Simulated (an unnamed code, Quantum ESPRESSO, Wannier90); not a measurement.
# Ballistic channels from Wannier functions: zigzag Be chain, bond 2.15 Å, width 0.8 Å, part 3 of 5

Wanted: localised orbitals and the quantum conductance of this wire: zigzag Be chain, bond 2.15 Å, width 0.8 Å.

Quantum ESPRESSO 7.5 and Wannier90 3.1.0; plane-wave DFT, PBE, GBRV ultrasoft pseudopotentials; cross-check by the unnamed code with PAW datasets.

So far. Step 2 (Self-consistent run): The run needed 10 iterations to bring the estimated error under 1e-07 Ry; the largest force on any atom, held or free, is 0.94 eV/Å.

## (6) Wannier functions and transport

Level of this step: maximally localised Wannier functions and ballistic conductance; plane-wave DFT, PBE, GBRV ultrasoft pseudopotentials (Wannier90).

After disentangling and localising, transport_mode = bulk builds principal layers from hoppings within dist_cutoff and counts open channels.

The input, wan.win:

```
num_wann = 8
num_bands = 18
num_iter = 200
num_print_cycles = 20
conv_tol = 1e-8
conv_window = 5
guiding_centres = true
dis_num_iter = 1500
dis_conv_tol = 1e-8
dis_win_min = -13.8424
dis_win_max = 6.1576
dis_froz_max = -1.3424
search_shells = 120
fermi_energy = -2.8424

transport = true
transport_mode = bulk
one_dim_axis = z
dist_cutoff = 19.86
dist_cutoff_mode = one_dim
tran_win_min = -4.0
tran_win_max = 2.0
tran_energy_step = 0.02

bands_plot = true
bands_num_points = 96
begin kpoint_path
G 0.0 0.0 0.0 Z 0.0 0.0 0.5
end kpoint_path

begin projections
Be:s;p
end projections

begin unit_cell_cart
ang
  9.0000000000 0.0000000000 0.0000000000
  0.0000000000 8.0000000000 0.0000000000
  0.0000000000 0.0000000000 3.9912404087
end unit_cell_cart

begin atoms_frac
  Be -0.0444444444 0.0000000000 0.0000000000
  Be 0.0444444444 0.0000000000 0.5000000000
end atoms_frac

mp_grid = 1 1 10
begin kpoints
  0.0 0.0 0.0000000000
  0.0 0.0 0.1000000000
  0.0 0.0 0.2000000000
  0.0 0.0 0.3000000000
  0.0 0.0 0.4000000000
  0.0 0.0 0.5000000000
  0.0 0.0 0.6000000000
  0.0 0.0 0.7000000000
  0.0 0.0 0.8000000000
  0.0 0.0 0.9000000000
end kpoints
```

Started as:

```
$ OMP_NUM_THREADS=1 wannier90.x wan > wan.run.log
```

What it wrote:

```text
[banner, memory and clock lines left out]
+---------------------------------------------------+
             |                                                   |
             |                   WANNIER90                       |
             |                                                   |
             +---------------------------------------------------+
             |                                                   |
             |        Welcome to the Maximally-Localized         |
             |        Generalized Wannier Functions code         |
             |                             |
             |                                                   |
             |                                                   |
             |  Wannier90 Developer Group:                       |
             |    Giovanni Pizzi    (EPFL)                       |
             |    Valerio Vitale    (Cambridge)                  |
             |    David Vanderbilt  (Rutgers University)         |
             |    Nicola Marzari    (EPFL)                       |
             |    Ivo Souza         (Universidad del Pais Vasco) |
             |    Arash A. Mostofi  (Imperial College London)    |
             |    Jonathan R. Yates (University of Oxford)       |
             |                                                   |
             |  For the full list of Wannier90 3.x authors,      |
             |  please check the code documentation and the      |
             |  README on the GitHub page of the code            |
             |                                                   |
             |                                                   |
             |                                                   |
             |  [ref] "Wannier90 as a community code:            |
             |        new features and applications",            |
             |        165902 (2020).                             |
             |            |
             |                                                   |
             |  in any publications arising from the use of      |
             |                                                   |
             |  [ref] "Maximally Localized Generalised Wannier   |
             |         Functions for Composite Energy Bands"     |
             |         N. Marzari and D. Vanderbilt              |
             |         Phys. Rev. B 56 12847 (1997)              |
             |                                                   |
             |  [ref] "Maximally Localized Wannier Functions     |
             |         for Entangled Energy Bands"               |
             |         I. Souza, N. Marzari and D. Vanderbilt    |
             |         Phys. Rev. B 65 035109 (2001)             |
             |                                                   |
             |                                                   |
             | Copyright (c) 1996-2020                           |
             |        The Wannier90 Developer Group and          |
             |        individual contributors                    |
             |                                                   |
             |      Release: 3.1.0        5th March    2020      |
             |                                                   |
             | This program is free software; you can            |
             | redistribute it and/or modify it under the terms  |
             | of the GNU General Public License as published by |
             | the Free Software Foundation; either version 2 of |
             | the License, or (at your option) any later version|
             |                                                   |
             | This program is distributed in the hope that it   |
             | will be useful, but WITHOUT ANY WARRANTY; without |
             | even the implied warranty of MERCHANTABILITY or   |
             | FITNESS FOR A PARTICULAR PURPOSE. See the GNU     |
             | General Public License for more details.          |
             |                                                   |
             | You should have received a copy of the GNU General|
             | Public License along with this program; if not,   |
             | write to the Free Software Foundation, Inc.,      |
             | 675 Mass Ave, Cambridge, MA 02139, USA.           |
             |                                                   |
             +---------------------------------------------------+
[date or host left out]
             +---------------------------------------------------+

 ******************************************************************************
 * -> Using CODATA 2006 constant values                                       *
 *    (                      *
 * -> Using Bohr value from CODATA                                            *
 ******************************************************************************

 Running in serial (with parallel executable)

                                    ------
                                    SYSTEM
                                    ------

                              Lattice Vectors (Ang)
                    a_1     9.000000   0.000000   0.000000
                    a_2     0.000000   8.000000   0.000000
                    a_3     0.000000   0.000000   3.991240

                   Unit Cell Volume:     287.36931  (Ang^3)

                        Reciprocal-Space Vectors (Ang^-1)
                    b_1     0.698132   0.000000   0.000000
                    b_2     0.000000   0.785398   0.000000
                    b_3     0.000000   0.000000   1.574244

 *----------------------------------------------------------------------------*
 |   Site       Fractional Coordinate          Cartesian Coordinate (Ang)     |
 +----------------------------------------------------------------------------+
 | Be   1  -0.04444   0.00000   0.00000   |   -0.40000   0.00000   0.00000    |
 | Be   2   0.04444   0.00000   0.50000   |    0.40000   0.00000   1.99562    |
 *----------------------------------------------------------------------------*
                                ------------
                                K-POINT GRID
                                ------------

             Grid size =  1 x  1 x 10      Total points =   10

 *---------------------------------- MAIN ------------------------------------*
 |  Number of Wannier Functions               :                 8             |
 |  Number of Objective Wannier Functions     :                 8             |
 |  Number of input Bloch states              :                18             |
[...]
+--------------------------------------------------------------------+<-- CONV
 | Iter  Delta Spread     RMS Gradient      Spread (Ang^2)      Time  |<-- CONV
 +--------------------------------------------------------------------+<-- CONV

 Initial State
  WF centre and spread    1  ( -0.884003,  0.000006, -0.000003 )     4.19476194
  WF centre and spread    2  (  0.213208,  0.000011,  1.008121 )    13.76179947
  WF centre and spread    3  ( -0.802644, -0.000000,  0.000001 )     3.08914195
  WF centre and spread    4  ( -0.497645, -0.000001, -0.000000 )     2.28920023
  WF centre and spread    5  (  0.884002,  0.000008,  1.995617 )     4.19475960
  WF centre and spread    6  ( -0.213210,  0.000006,  3.003741 )    13.76180315
  WF centre and spread    7  (  0.802644, -0.000001,  1.995621 )     3.08914104
  WF centre and spread    8  (  0.497645, -0.000001,  1.995620 )     2.28920020
  Sum of centres and spreads ( -0.000004,  0.000028,  9.998718 )    46.66980758

      0     0.467E+02     0.0000000000       46.6698075835       0.51  <-- CONV
        O_D=     10.4540649 O_OD=     19.6984528 O_TOT=     46.6698076 <-- SPRD
 Cycle:      1
  WF centre and spread    1  ( -0.898632,  0.000006, -0.000999 )     4.22605532
  WF centre and spread    2  (  0.202689,  0.000011,  0.989308 )     9.61135170
  WF centre and spread    3  ( -0.801831, -0.000000,  0.004608 )     3.07762084
  WF centre and spread    4  ( -0.497645, -0.000001, -0.000000 )     2.28920023
  WF centre and spread    5  (  0.898631,  0.000009,  1.994621 )     4.22605335
  WF centre and spread    6  ( -0.202691,  0.000006,  2.984928 )     9.61135391
  WF centre and spread    7  (  0.801831, -0.000001,  2.000228 )     3.07761999
  WF centre and spread    8  (  0.497645, -0.000001,  1.995620 )     2.28920020
  Sum of centres and spreads ( -0.000004,  0.000029,  9.968314 )    38.40845554

      1    -0.826E+01    18.2677379231       38.4084555395       0.51  <-- CONV
        O_D=      3.5558630 O_OD=     18.3353026 O_TOT=     38.4084555 <-- SPRD
 Delta: O_D= -0.6898202E+01 O_OD= -0.1363150E+01 O_TOT= -0.8261352E+01 <-- DLTA
 Cycle:     20
[...]
Sum of centres and spreads ( -0.000007,  7.999987,  9.978615 )    19.75856311

     20    -0.177E+00     1.6880191203       19.7585631104       0.52  <-- CONV
        O_D=      0.0536658 O_OD=      3.1876074 O_TOT=     19.7585631 <-- SPRD
 Delta: O_D= -0.4674995E-01 O_OD= -0.1304064E+00 O_TOT= -0.1771563E+00 <-- DLTA
 Cycle:     40
[...]
Sum of centres and spreads ( -0.000007,  7.999976,  9.978109 )    19.46225194

     40    -0.392E-03     0.0814080123       19.4622519386       0.53  <-- CONV
        O_D=      0.0216199 O_OD=      2.9233421 O_TOT=     19.4622519 <-- SPRD
 Delta: O_D= -0.3458600E-04 O_OD= -0.3571462E-03 O_TOT= -0.3917322E-03 <-- DLTA
 Cycle:     60
[...]
Sum of centres and spreads ( -0.000007,  7.999973,  9.978085 )    19.46108745

     60    -0.217E-05     0.0051819624       19.4610874492       0.54  <-- CONV
        O_D=      0.0214472 O_OD=      2.9223503 O_TOT=     19.4610874 <-- SPRD
 Delta: O_D= -0.2396828E-05 O_OD=  0.2279375E-06 O_TOT= -0.2168890E-05 <-- DLTA
 Cycle:     80
[...]
Sum of centres and spreads ( -0.000007,  7.999970,  9.978086 )    19.46107852

     80    -0.488E-07     0.0009573084       19.4610785185       0.55  <-- CONV
        O_D=      0.0214357 O_OD=      2.9223529 O_TOT=     19.4610785 <-- SPRD
 Delta: O_D=  0.3997230E-07 O_OD= -0.8876163E-07 O_TOT= -0.4878932E-07 <-- DLTA

             <<<     Delta < 1.000E-08  over  5 iterations     >>>
             <<< Wannierisation convergence criteria satisfied >>>

 Final State
  WF centre and spread    1  ( -1.510572,  3.999993, -0.000006 )     4.20691176
  WF centre and spread    2  (  0.000049,  0.000002,  0.997779 )     1.44125011
  WF centre and spread    3  ( -1.213976, -0.000000,  0.000030 )     1.79317829
  WF centre and spread    4  ( -0.497645, -0.000004, -0.000000 )     2.28920022
  WF centre and spread    5  (  1.510565,  3.999986,  1.995613 )     4.20690966
  WF centre and spread    6  ( -0.000049,  0.000002,  2.993400 )     1.44125023
  WF centre and spread    7  (  1.213976,  0.000000,  1.995650 )     1.79317786
  WF centre and spread    8  (  0.497645, -0.000009,  1.995620 )     2.28920022
  Sum of centres and spreads ( -0.000007,  7.999969,  9.978085 )    19.46107833

         Spreads (Ang^2)       Omega I      =    16.517289928
        ================       Omega D      =     0.021435437
                               Omega OD     =     2.922352968
    Final Spread (Ang^2)       Omega Total  =    19.461078332

 Writing checkpoint file wan.chk... done

 *---------------------------------------------------------------------------*
 |                               PLOTTING                                    |
 *---------------------------------------------------------------------------*

 Translated centres
    translation centre in fractional coordinate:  0.000000  0.000000  0.250000
  WF centre     1  ( -1.510572,  3.999993, -0.000006 )
  WF centre     2  (  0.000049,  0.000002,  0.997779 )
  WF centre     3  ( -1.213976, -0.000000,  0.000030 )
  WF centre     4  ( -0.497645, -0.000004, -0.000000 )
  WF centre     5  (  1.510565,  3.999986,  1.995613 )
  WF centre     6  ( -0.000049,  0.000002,  2.993400 )
  WF centre     7  (  1.213976,  0.000000,  1.995650 )
  WF centre     8  (  0.497645, -0.000009,  1.995620 )

 Calculating interpolated band-structure

 *---------------------------------------------------------------------------*
 |                              TRANSPORT                                    |
 *---------------------------------------------------------------------------*

 Calculation of Quantum Conductance and DoS: bulk mode

 Maximum imaginary part of the real-space Hamiltonian:     0.021089

     Maximum real part of the real-space Hamiltonian at each lattice point
            Lattice point R           Max |H_ij(R)|
                  -6                     0.000000
                  -5                     0.001931
                  -4                     0.003230
                  -3                     0.038096
                  -2                     0.140938
                  -1                     1.359544
                   0                     4.484553
                   1                     1.359544
                   2                     0.140938
                   3                     0.038096
                   4                     0.003230
                   5                     0.001931
                   6                     0.000000

 Number of unit cells inside the principal layer:     5
 Number of Wannier Functions inside the principal layer:    40

 Calculating quantum conductance and density of states... done

 All done: wannier90 exiting
[key lines of the parts left out:]
|  Fermi energy (eV)                         :            -2.842             |
```

Numbers from this step:

- lead channels at the Fermi level, one spin: 9.92e-4
- total spread: 19.46 Å²
- gauge-invariant spread: 16.52 Å²
- largest misfit to plane-wave levels between mesh points, inside the frozen window: 0.007549 eV

Per spin. The quantum conductance of the perfect wire, open channels by energy, zero at the Fermi level:

| energy (eV) | quantum conductance of the perfect wire, open channels |
| --- | --- |
| -4.000 | 1.000 |
| -3.800 | 1 |
| -3.600 | 1 |
| -3.400 | 1 |
| -3.200 | 1 |
| -3.000 | 1 |
| -2.800 | 1 |
| -2.600 | 1 |
| -2.400 | 1 |
| -2.200 | 1 |
| -2.000 | 1 |
| -1.800 | 1 |
| -1.600 | 1 |
| -1.400 | 1 |
| -1.200 | 1 |
| -1.020 | 1 |
| -0.800 | 1 |
| -0.600 | 1 |
| -0.400 | 1 |
| -0.200 | 1 |
| 0.000 | 9.9e-4 |
| 0.200 | 3.00 |
| 0.400 | 3 |
| 0.600 | 2 |
| 0.800 | 2 |
| 1.000 | 2 |
| 1.200 | 2 |
| 1.400 | 2 |
| 1.600 | 2 |
| 1.800 | 2 |
| 2.000 | 2 |

Wannier functions:

| no. | x (Å) | y (Å) | z (Å) | spread (Å²) |
| --- | --- | --- | --- | --- |
| 1 | -1.511 | 4 | -6.00e-6 | 4.207 |
| 2 | 4.90e-5 | 2.00e-6 | 0.9978 | 1.441 |
| 3 | -1.214 | 0 | 3.00e-5 | 1.793 |
| 4 | -0.4976 | -4.00e-6 | 0 | 2.289 |
| 5 | 1.511 | 4 | 1.996 | 4.207 |
| 6 | -4.90e-5 | 2.00e-6 | 2.993 | 1.441 |
| 7 | 1.214 | 0 | 1.996 | 1.793 |
| 8 | 0.4976 | -9.00e-6 | 1.996 | 2.289 |

The electronic bands at the labelled points (eV, zero at the Fermi level; v1 is the highest filled band, c1 the lowest empty one):

| point | v2 | v1 | c1 | c2 | c3 | c4 |
| --- | --- | --- | --- | --- | --- | --- |
| Γ | -4.20 | -0.12 | 0.15 | 0.52 | 3.08 | 4.49 |
| halfway | -3.78 | -0.75 | 0.37 | 0.70 | 3.29 | 4.15 |
| Z | -2.56 | -2.56 | 1.76 | 1.76 | 2.34 | 2.34 |

The electronic bands as a text plot (rows in eV, shown from -4.2 to 5.2 only):

```
    5.0 |+++++++++++++++++++++++                   +++++
    4.7 |++++++                 ++++++       ++++++
    4.3 |      ++++++++++++++++++++++++++++++
    3.9 |                                  +++++
    3.5 |                   ++++++++++          +++++
    3.1 |+++++++++++++++++++          +++++++++      +++++
    2.7 |                                      +++++++    +++++
    2.3 |                                             +++++   +++
    1.9 |                                               +++++++++
    1.5 |                                         ++++++  ++++++
    1.1 |                                 ++++++++++++++++
    0.7 |                       ++++++++++++++++++
    0.3 |++++++++++++++++++++++++++++++++
   -0.1 |**************++++++*
   -0.5 |                     ******
   -0.9 |                           *****
   -1.2 |                                ******
   -1.6 |                                      ******
   -2.0 |                                            ******
   -2.4 |                                                  ******
   -2.8 |                                                *******
   -3.2 |                                       *********
   -3.6 |                           ************
   -4.0 |***************************
         Γ                                                      Z
```

Bands and channels are those of the Wannier model: bands that were not projected, and all outside the frozen window, are missing or only approximate.

At least 2 of the functions sit far from every atom, off the bonds: the outer window has let in states of the vacuum, so the basis is not the atomic one that was projected.

## (7) Neighbour list from wannier90 -pp, with dis_froz_max − E_F = -2.0

How much does a setting matter? One run is repeated with a change.

wan_w.win, as its differences from the input of step 6:

```diff
@@ -11,3 +11,3 @@
 dis_win_max = 6.1576
-dis_froz_max = -1.3424
+dis_froz_max = -4.8424
 search_shells = 120
```

Started as:

```
$ OMP_NUM_THREADS=1 wannier90.x -pp wan_w > wan_w.pp.log
```

## (8) Overlaps and projections

The same post-processing, on the changed run.

The input, wan_w.p2w.in:

```
&inputpp
  prefix = 'nscf'
  outdir = './out'
  seedname = 'wan_w'
  write_mmn = .true.
  write_amn = .true.
  write_unk = .false.
/
```

Started as:

```
$ OMP_NUM_THREADS=1 mpirun -n 2 pw2wannier90.x -in wan_w.p2w.in > wan_w.p2w.out
```

[end of part 3 of 5]

[Logs are printed without paths, hosts, clocks, repeated set-up lines and the standing remarks that a program may print on its own settings, such as how far it seeks lower states.]

[Hosts, paths, dates, database ids (printed as entryN), source tags and the programs' standing remarks are cut or masked in the printed files.]

[Maps of the electrostatic potential energy from the unnamed code leave out the sawtooth potential of an applied field or a dipole correction, so their vacuum need not be flat; planar profiles and work functions include it.]
